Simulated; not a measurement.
Records of electronic-structure calculations.

**Ta2O5 (98 atoms): melt and quench**

The cell holds 98 atoms: 70 O and 28 Ta. Cell: a = 11.034 Å, b = 11.034 Å, c = 11.227 Å, α = 93.8°, β = 88.3°, γ = 90.3°. 98 atoms (70 O, 28 Ta) packed at random in a cube at 7.49 g/cm^3 and pushed apart as soft spheres, cations and anions kept from their own kind; a start for melting by ab initio MD, not an equilibrated structure.; then relaxed.

- method: Kohn-Sham DFT, r2SCAN, PAW (set soft_2), plane waves (and 1 further level or step)
- program: unnamed code
- settings of one run: cutoff 500 eV, 1×1×1 k-mesh, Fermi-Dirac occupations, smearing width 0.05 eV, threads 32, repeats 1×1×1
- cost: 8 runs, 29 min in all on 1 × NVIDIA GB200 with 32 threads of Arm Neoverse V2, shared host (the runs of this entry)
- notes: One k-point samples the zone, so gaps and level spacings can miss the band edges. The program’s warnings: xc potential rough in thin density. Held at 300 K: with the cutoffs above, 67 % of O atoms have 2 and 61 % of Ta atoms have 6 bonded neighbours. The highest filled and lowest empty levels differ by 3.78 eV (at Γ alone); a semilocal functional tends to put such gaps too low. In a disordered cell it changes from sample to sample, and tail or defect levels can set it. No spin–orbit coupling is included, so levels derived from the heavy atoms are approximate.
- mean temperature, second half (liquid at 2550 K): 2628 K
- temperature swing, second half (liquid at 2550 K): 191.7 K
- mean pressure, second half (liquid at 2550 K): 4.103 GPa
- slope of the conserved energy against time, by least squares (liquid at 2550 K): -1.762 meV/atom/ps
- mean temperature, second half (held at 300 K): 305.9 K
- temperature swing, second half (held at 300 K): 24.28 K
- slope of the conserved energy against time, by least squares (held at 300 K): -0.0458 meV/atom/ps
- energy change in the relaxation (cell and atoms relaxed): -51.53 meV/atom
- r.m.s. displacement (cell and atoms relaxed): 0.412 Å
- largest displacement (cell and atoms relaxed): 1.005 Å
- free energy per atom: -3248.4761 eV/atom
- density: 7.535 g/cm³
- pressure: 0.005613 GPa
- r.m.s. force component: 0.00608 eV/Å
- spacing of highest filled and lowest empty level: 3.776 eV
- wall time of the 8 DFT runs: 29 min

Melting at 3400 K: by the end of the lags followed (0.28 ps), the least mobile element has a mean square displacement of 0.98 Å², too little over such short lags to show that the memory of the start is lost. Melting at 3400 K: the mean temperature of 4008 K lies well off the 3400 K of the input, so the thermostat hasn't yet brought the run to equilibrium.

[Hosts, paths, dates, database ids (printed as entryN), source tags and the programs' standing remarks are cut or masked in the printed files.]
